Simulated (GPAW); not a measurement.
# A C8 chain between two W chains: relaxation, then transmission at several levels

Aim: the conductance of a C8 chain between two W chains after relaxation, and whether geometry, basis or functional moves it most.

Main program and level: GPAW 26.7.0; GPAW LCAO, PAW setups; relaxation of the junction within the symmetry of its start, lead ends held, in the first sound run; inputs show where later runs differ.

### Step 1. The starting structure

The cell holds 24 atoms: 16 W and 8 C. Cell: a = 9.000 Å, b = 9.000 Å, c = 46.186 Å, α = 90.0°, β = 90.0°, γ = 90.0°. Regions: left lead, 8 atoms (8 W); channel, 8 atoms (8 C); right lead, 8 atoms (8 W). Vacuum lies along a and b. The structure is stacked along c, and the current runs across the ab planes.

### Step 2. Relaxing the atoms

Transmission follows bond lengths closely, so the atoms between the held lead ends are relaxed first, within whatever symmetry the start has.

Contents of run.py:

```python
import json
from ase import Atoms
from ase.constraints import FixAtoms
from ase.optimize import BFGS
from gpaw import GPAW, FermiDirac

device = Atoms(
    ['W', 'W', 'W', 'W', 'W', 'W', 'W', 'W', 'C', 'C', 'C', 'C', 'C', 'C', 'C', 'C', 'W', 'W', 'W', 'W', 'W', 'W', 'W', 'W'],
    positions=[
        [4.50000, 4.50000, 1.12500],
        [4.50000, 4.50000, 3.37500],
        [4.50000, 4.50000, 5.62500],
        [4.50000, 4.50000, 7.87500],
        [4.50000, 4.50000, 10.12500],
        [4.50000, 4.50000, 12.37500],
        [4.50000, 4.50000, 14.62500],
        [4.50000, 4.50000, 16.87500],
        [4.50000, 4.50000, 18.62290],
        [4.50000, 4.50000, 19.85290],
        [4.50000, 4.50000, 21.19290],
        [4.50000, 4.50000, 22.42290],
        [4.50000, 4.50000, 23.76290],
        [4.50000, 4.50000, 24.99290],
        [4.50000, 4.50000, 26.33290],
        [4.50000, 4.50000, 27.56290],
        [4.50000, 4.50000, 29.31080],
        [4.50000, 4.50000, 31.56080],
        [4.50000, 4.50000, 33.81080],
        [4.50000, 4.50000, 36.06080],
        [4.50000, 4.50000, 38.31080],
        [4.50000, 4.50000, 40.56080],
        [4.50000, 4.50000, 42.81080],
        [4.50000, 4.50000, 45.06080]],
    cell=[[9.0, 0.0, 0.0], [0.0, 9.0, 0.0], [0.0, 0.0, 46.1858]],
    pbc=True)

device.set_constraint(FixAtoms([0, 1, 2, 3, 4, 5, 6, 17, 18, 19, 20, 21, 22, 23]))
device.calc = GPAW(mode='lcao', basis='dzp', xc='PBE', h=0.18,
                   kpts={'size': (1, 1, 2), 'gamma': True},
                   symmetry={'tolerance': 1e-3, 'extra_ids': [1, 1, 1, 1, 1, 1, 1, 0, 0, 0, 0, 0, 0, 0, 0, 0, 0, 1, 1, 1, 1, 1, 1, 1]},
                   occupations=FermiDirac(0.1), maxiter=250,
                   mixer=dict(beta=0.1, nmaxold=8, weight=100.0),
                   convergence=dict(density=0.0001), txt='relax.txt')
path = []
opt = BFGS(device, maxstep=0.15)
opt.attach(lambda: path.append((device.get_potential_energy(), device.positions.tolist(), device.get_forces().tolist())))
relaxed = bool(opt.run(fmax=0.05, steps=50))
json.dump(dict(relaxed=relaxed, path=path, positions=device.positions.tolist(), moments=device.get_magnetic_moments().tolist(),
               forces=device.get_forces(apply_constraint=False).tolist()), open('result.json', 'w'))
```

Started as:

```bash
$ OMP_NUM_THREADS=1 OPENBLAS_NUM_THREADS=1 python run.py
```

Output:

```text
Step          Energy          fmax
BFGS:    0     -144.941480        7.221459
BFGS:    1     -145.103766       10.916535
BFGS:    2     -146.244639        1.159782
BFGS:    3     -146.247175        1.010777
BFGS:    4     -146.253126        0.393964
BFGS:    5     -146.254208        0.156272
BFGS:    6     -146.254652        0.055000
BFGS:    7     -146.254659        0.062482
BFGS:    8     -146.254679        0.027192
```

It took 26 min on 1 thread of Arm Neoverse V1, shared host; peak memory 2.2 GiB.

The steps of the relaxation:

```
step  energy less that of the first step (eV)  largest force (eV/Å)
   1                                   0.0000                7.2215
   2                                  -0.1572               10.9165
   3                                  -1.3302                1.1598
   4                                  -1.3324                1.0108
   5                                  -1.3385                0.3940
   6                                  -1.3409                0.1563
   7                                  -1.3411                0.0550
   8                                  -1.3413                0.0625
   9                                  -1.3412                0.0272
```

The atoms that moved most (Å):

```
atom     dx     dy      dz  length
  W8  0.000  0.000  -0.126   0.126
 W17  0.000  0.000   0.126   0.126
 C15  0.000  0.000  -0.055   0.055
 C10  0.000  0.000   0.055   0.055
  C9  0.000  0.000   0.031   0.031
 C16  0.000  0.000  -0.031   0.031
 C13  0.000  0.000  -0.025   0.025
 C12  0.000  0.000   0.025   0.025
```

The relaxation lowered the energy of the cell by 1.34 eV (energies extrapolated to zero smearing; the optimiser's log prints free energies). The largest force left on a free atom is 0.027 eV/Å.

### Step 3. GPAW, dzp

The script solves lead and junction separately, takes H and S in the orbital basis, and joins semi-infinite leads through their self-energies; the dzp basis is the working standard.

This step: GPAW LCAO, PAW setups; Landauer transmission from Green's functions with principal layers (ASE), zero bias (GPAW 26.7.0).

Contents of run.py:

```python
import json
import numpy as np
from ase import Atoms
from ase.transport.calculators import TransportCalculator
from gpaw import GPAW, FermiDirac
from gpaw.lcao.tools import get_lcao_hamiltonian
from scipy.linalg import eigh

# The junction with lead layers at both ends, along the third cell vector
device = Atoms(
    ['W', 'W', 'W', 'W', 'W', 'W', 'W', 'W', 'C', 'C', 'C', 'C', 'C', 'C', 'C', 'C', 'W', 'W', 'W', 'W', 'W', 'W', 'W', 'W'],
    positions=[
        [4.50000, 4.50000, 1.12500],
        [4.50000, 4.50000, 3.37500],
        [4.50000, 4.50000, 5.62500],
        [4.50000, 4.50000, 7.87500],
        [4.50000, 4.50000, 10.12500],
        [4.50000, 4.50000, 12.37500],
        [4.50000, 4.50000, 14.62500],
        [4.50000, 4.50000, 16.74944],
        [4.50000, 4.50000, 18.65355],
        [4.50000, 4.50000, 19.90793],
        [4.50000, 4.50000, 21.20257],
        [4.50000, 4.50000, 22.44752],
        [4.50000, 4.50000, 23.73828],
        [4.50000, 4.50000, 24.98323],
        [4.50000, 4.50000, 26.27787],
        [4.50000, 4.50000, 27.53225],
        [4.50000, 4.50000, 29.43636],
        [4.50000, 4.50000, 31.56080],
        [4.50000, 4.50000, 33.81080],
        [4.50000, 4.50000, 36.06080],
        [4.50000, 4.50000, 38.31080],
        [4.50000, 4.50000, 40.56080],
        [4.50000, 4.50000, 42.81080],
        [4.50000, 4.50000, 45.06080]],
    cell=[[9.0, 0.0, 0.0], [0.0, 9.0, 0.0], [0.0, 0.0, 46.1858]],
    pbc=True)

# One principal layer of the lead: the first 5 atoms of the device
lead = Atoms(
    ['W', 'W', 'W', 'W', 'W'],
    positions=[
        [4.50000, 4.50000, 1.12500],
        [4.50000, 4.50000, 3.37500],
        [4.50000, 4.50000, 5.62500],
        [4.50000, 4.50000, 7.87500],
        [4.50000, 4.50000, 10.12500]],
    cell=[[9.0, 0.0, 0.0], [0.0, 9.0, 0.0], [0.0, 0.0, 11.25]],
    pbc=True)

settings = dict(mode='lcao', basis='dzp', xc='PBE', h=0.2,
                occupations=FermiDirac(0.1), maxiter=250,
                mixer=dict(beta=0.1, nmaxold=8, weight=100.0),
                convergence=dict(density=0.0001))
energies = np.arange(-2, 2 + 1e-9, 0.025)
eta = 0.0001
n1, n2 = 1, 1
# k and -k transmit alike, so half of the mesh across the current serves
mesh = [(i, j) for i in range(n1) for j in range(n2) if (i, j) <= (-i % n1, -j % n2)]
weights = np.array([1 if (i, j) == (-i % n1, -j % n2) else 2 for i, j in mesh]) / (n1 * n2)

# [... helper functions left out ...]
fermi_lead = ground_state(lead, (1, 1, 10), 'lead.txt')
fermi_device = ground_state(device, (1, 1, 2), 'device.txt')
# [... loop over the mesh left out, but for ...]
        # Shift the lead onto the potential of the device's first layer
        shift = ((H[:, 0, 0] - H0[:, 0, 0]) / S0[0, 0]).real.mean()
# [...]
kT = 8.617333e-5 * 300
bias = [0.1, 0.2, 0.5, 1.0, 1.5, 2.0]
# [... integrals and printing left out ...]
```

Output:

```text
basis functions: device 568, principal layer 145
Fermi level: lead -2.6609 eV, device -2.9890 eV; lead shifted by -0.0287 eV
largest coupling past the next layer 7.88e-06 eV, largest misfit of the first layer 0.158 eV
  E-E_F (eV)   T (one spin)  [channel counts left out]
    -2.000    1.0473e+00
    -1.975    1.0599e+00
    -1.950    1.0741e+00
    -1.925    1.0900e+00
    -1.900    1.1078e+00
    -1.875    1.1277e+00
    -1.850    1.1497e+00
    -1.825    1.1742e+00
    -1.800    1.2013e+00
    -1.775    1.2311e+00
    -1.750    1.2640e+00
    -1.725    1.2997e+00
    -1.700    1.3399e+00
    -1.675    1.3825e+00
    -1.650    1.4287e+00
    -1.625    1.4782e+00
[...]
1.825    1.7087e-07
     1.850    1.7148e-07
     1.875    1.7208e-07
     1.900    1.7264e-07
     1.925    1.7318e-07
     1.950    1.7369e-07
     1.975    1.7416e-07
     2.000    1.7460e-07
conductance at 300 K: 0.77993 G0 a cell; thermopower -4.201 uV/K
current from the zero-bias T(E) at 0.1 V: 6.0447 uA
current from the zero-bias T(E) at 0.2 V: 12.101 uA
current from the zero-bias T(E) at 0.5 V: 30.467 uA
current from the zero-bias T(E) at 1.0 V: 63.065 uA
current from the zero-bias T(E) at 1.5 V: 102.45 uA
current from the zero-bias T(E) at 2.0 V: 155.32 uA
```

Wall time 5.9 min (1 thread); peak memory 1.7 GiB.

Numbers from this step:

```
conductance                                    : 0.7799 G₀
largest coupling past the next principal layer : 7.88e-6 eV
largest misfit of the first principal layer    : 0.1583 eV
shift that aligns the lead                     : -0.02874 eV
basis functions of the junction                : 568
basis functions of a principal layer           : 145
transmission at the Fermi level (one spin)     : 0.7793
```

One spin. Transmission, zone mean against energy, zero at the Fermi level:

energy (eV), transmission, zone mean and a bar:
```
   -2.000       1.05 ################
   -1.800       1.20 ##################
   -1.600       1.53 #######################
   -1.400       1.95 #############################
   -1.325       2.00 ##############################
   -1.200       1.79 ###########################
   -1.000       1.19 ##################
   -0.800       0.83 ############
   -0.600       0.68 ##########
   -0.400       0.66 ##########
   -0.200       0.70 ###########
    0.000       0.78 ############
    0.200       0.88 #############
    0.400       1.03 ###############
    0.600       1.28 ###################
    0.800       1.64 #########################
    1.000       1.96 ##############################
    1.075       2.00 ##############################
    1.200       1.91 #############################
    1.400       1.57 ########################
    1.600       1.13 #################
    1.800       0.00 
    2.000       0.00
```

Not self-consistent under bias; the bias window is split evenly. The current through one cell, from the zero-bias transmission by bias:

```
bias (V)  current through one cell, from the zero-bias transmission (μA)
   0.100                                                            6.04
   0.200                                                            12.1
   0.500                                                            30.5
   1.000                                                            63.1
   1.500                                                             102
   2.000                                                             155
```

Transmission of the three most open eigenchannels against energy, zero at the Fermi level:

```
energy (eV)  channel 1  channel 2  channel 3
     -2.000      0.524      0.524     4.9e-7
     -1.800      0.601      0.601     4.3e-7
     -1.600      0.765      0.765     3.9e-7
     -1.400      0.976      0.976     3.5e-7
     -1.200      0.894      0.894     3.2e-7
     -1.000      0.596      0.596     2.9e-7
     -0.800      0.414      0.414     2.7e-7
     -0.600      0.342      0.342     2.6e-7
     -0.400      0.330      0.330     2.5e-7
     -0.200      0.351      0.351     2.5e-7
      0.000      0.390      0.390     2.3e-7
      0.200      0.441      0.441     2.2e-7
      0.400      0.515      0.515     2.0e-7
      0.600      0.638      0.638     1.9e-7
      0.800      0.822      0.822     1.8e-7
      1.000      0.982      0.982     1.7e-7
      1.200      0.956      0.956     1.6e-7
      1.400      0.786      0.786     1.6e-7
      1.600      0.564      0.564     1.7e-7
      1.800     1.7e-7    3.3e-11          0
```

Couplings past the next layer reach 7.9e-6 eV, small enough to drop; the matrix elements of the cell's first layer differ from the bulk lead's by up to 0.16 eV. That layer keeps its own values in the calculation, and only beyond it is the lead taken as perfect. The Fermi levels of lead and junction count from different zeros of potential, one for each periodic cell; with both set to zero, the small remaining shift is what aligns them. Without spin-orbit coupling, which is large for these atoms, channel counts and T are those of the scalar-relativistic bands. By hand: G = 0.7799 × 77.48 μS = 60.4 μS, a resistance of 16.5 kΩ; at 0.1 V a linear junction would pass 6.04 μA, and the integral over the bias window gives 6.04 μA.

### Step 4. GPAW, szp: basis = "szp(dzp)"

The second zeta is dropped, the polarisation orbitals stay.

run.py, as its differences from that of step 3:

```diff
@@ -51,3 +51,3 @@
 
-settings = dict(mode='lcao', basis='dzp', xc='PBE', h=0.2,
+settings = dict(mode='lcao', basis='szp(dzp)', xc='PBE', h=0.2,
                 occupations=FermiDirac(0.1), maxiter=250,
```

Output:

```text
basis functions: device 328, principal layer 80
Fermi level: lead -2.6334 eV, device -3.3661 eV; lead shifted by -0.0208 eV
largest coupling past the next layer 7.88e-06 eV, largest misfit of the first layer 0.138 eV
  E-E_F (eV)   T (one spin)  channels
    -2.000    1.0307e+00    4.0000
    -1.975    1.0488e+00    4.0000
    -1.950    1.0690e+00    4.0000
    -1.925    1.0915e+00    4.0000
    -1.900    1.1164e+00    4.0000
    -1.875    1.1440e+00    4.0000
    -1.850    1.1744e+00    4.0000
    -1.825    1.2078e+00    4.0000
    -1.800    1.2444e+00    4.0000
    -1.775    1.2844e+00    4.0000
    -1.750    1.3281e+00    4.0000
    -1.725    1.3746e+00    4.0000
    -1.700    1.4252e+00    4.0000
    -1.675    1.4791e+00    4.0000
    -1.650    1.5361e+00    4.0000
    -1.625    1.5956e+00    4.0000
[...]
1.825    2.1045e-08    2.0000
     1.850    2.1665e-08    2.0000
     1.875    2.2315e-08    2.0000
     1.900    2.2968e-08    2.0000
     1.925    2.3621e-08    2.0000
     1.950    2.4274e-08    2.0000
     1.975    2.4926e-08    2.0000
     2.000    2.5576e-08    2.0000
conductance at 300 K: 0.81559 G0 a cell; thermopower -5.751 uV/K
current from the zero-bias T(E) at 0.1 V: 6.3216 uA
current from the zero-bias T(E) at 0.2 V: 12.658 uA
current from the zero-bias T(E) at 0.5 V: 31.921 uA
current from the zero-bias T(E) at 1.0 V: 66.39 uA
current from the zero-bias T(E) at 1.5 V: 107.95 uA
current from the zero-bias T(E) at 2.0 V: 160.38 uA
```

Elapsed: 2.7 min, on 1 thread; peak memory 1.6 GiB.

This step gave:

| Quantity | Value |
| --- | --- |
| conductance | 0.8156 G₀ |
| largest misfit of the first principal layer | 0.1381 eV |
| shift that aligns the lead | -0.02082 eV |
| basis functions of the junction | 328 |
| basis functions of a principal layer | 80 |
| transmission at the Fermi level (one spin) | 0.8148 |
| open channels of the lead at the Fermi level (one spin) | 6 |

One spin. Table of transmission, zone mean by energy, zero at the Fermi level:

```
energy (eV)  transmission, zone mean
     -2.000                     1.03
     -1.900                     1.12
     -1.800                     1.24
     -1.700                     1.43
     -1.600                     1.66
     -1.500                     1.89
     -1.400                     2.00
     -1.300                     1.87
     -1.200                     1.56
     -1.100                     1.23
     -1.000                    0.983
     -0.900                    0.812
     -0.800                    0.705
     -0.700                    0.643
     -0.600                    0.614
     -0.500                    0.611
     -0.400                    0.627
     -0.300                    0.658
     -0.200                    0.702
     -0.100                    0.754
      0.000                    0.815
      0.100                    0.882
      0.200                    0.959
      0.300                     1.05
      0.400                     1.16
      0.500                     1.30
      0.600                     1.47
      0.700                     1.65
      0.800                     1.83
      0.900                     1.96
      1.000                     2.00
      1.100                     1.94
      1.200                     1.82
      1.300                     1.68
      1.400                     1.55
      1.500                     1.46
      1.600                     1.42
      1.700                     1.13
      1.800                   2.1e-8
      1.900                   2.3e-8
      2.000                   2.6e-8
```

Crossings of the lead's bands, unfolded to its shortest repeat. Open channels, zone mean against energy, zero at the Fermi level:

energy (eV), open channels, zone mean and a bar from the least value:
```
   -2.000       4.00 ###############
   -1.900       4.00 ###############
   -1.800       4.00 ###############
   -1.700       4.00 ###############
   -1.600       4.00 ###############
   -1.500       4.00 ###############
   -1.400       4.00 ###############
   -1.300       4.00 ###############
   -1.200       4.00 ###############
   -1.100       4.00 ###############
   -1.000       4.00 ###############
   -0.900       2.00 
   -0.800       4.00 ###############
   -0.700       6.00 ##############################
   -0.600       6.00 ##############################
   -0.500       6.00 ##############################
   -0.400       6.00 ##############################
   -0.300       6.00 ##############################
   -0.200       6.00 ##############################
   -0.100       6.00 ##############################
    0.000       6.00 ##############################
    0.100       6.00 ##############################
    0.200       6.00 ##############################
    0.300       6.00 ##############################
    0.400       6.00 ##############################
    0.500       6.00 ##############################
    0.600       6.00 ##############################
    0.700       6.00 ##############################
    0.800       6.00 ##############################
    0.900       6.00 ##############################
    1.000       6.00 ##############################
    1.100       6.00 ##############################
    1.200       6.00 ##############################
    1.300       6.00 ##############################
    1.400       6.00 ##############################
    1.500       6.00 ##############################
    1.600       6.00 ##############################
    1.700       6.00 ##############################
    1.800       4.00 ###############
    1.900       2.00 
    2.000       2.00
```

Not self-consistent under bias; the bias window is split evenly. Current through one cell, from the zero-bias transmission against bias:

```
bias (V)  current through one cell, from the zero-bias transmission (μA)
   0.100                                                            6.32
   0.200                                                            12.7
   0.500                                                            31.9
   1.000                                                            66.4
   1.500                                                             108
   2.000                                                             160
```

Table of transmission of the three most open eigenchannels by energy, zero at the Fermi level:

```
energy (eV)  channel 1  channel 2  channel 3
     -2.000      0.515      0.515     4.9e-9
     -1.800      0.622      0.622     4.0e-9
     -1.600      0.828      0.828     3.0e-9
     -1.400      0.998      0.998     2.3e-9
     -1.200      0.779      0.779     1.7e-9
     -1.000      0.492      0.492     1.2e-9
     -0.800      0.352      0.352    8.4e-10
     -0.600      0.307      0.307    5.8e-10
     -0.400      0.313      0.313    4.3e-10
     -0.200      0.351      0.351    7.4e-10
      0.000      0.407      0.407     1.3e-9
      0.200      0.480      0.480     2.0e-9
      0.400      0.581      0.581     3.0e-9
      0.600      0.733      0.733     4.2e-9
      0.800      0.916      0.916     5.7e-9
      1.000      0.998      0.998     7.3e-9
      1.200      0.911      0.911     9.3e-9
      1.400      0.774      0.774     1.2e-8
      1.600      0.708      0.708     1.6e-8
      1.800     2.0e-8    4.0e-10    4.0e-10
      2.000     2.6e-8    5.4e-11          0
```

The conductance, 0.816 G₀, lies 4.6 % above that of the dzp run.

(Continued in part 2 of 2.)

[Logs are printed without paths, hosts, clocks, repeated set-up lines and the standing remarks that a program may print on its own settings, such as how far it seeks lower states.]

[Hosts, paths, dates, database ids (printed as entryN), source tags and the programs' standing remarks are cut or masked in the printed files.]
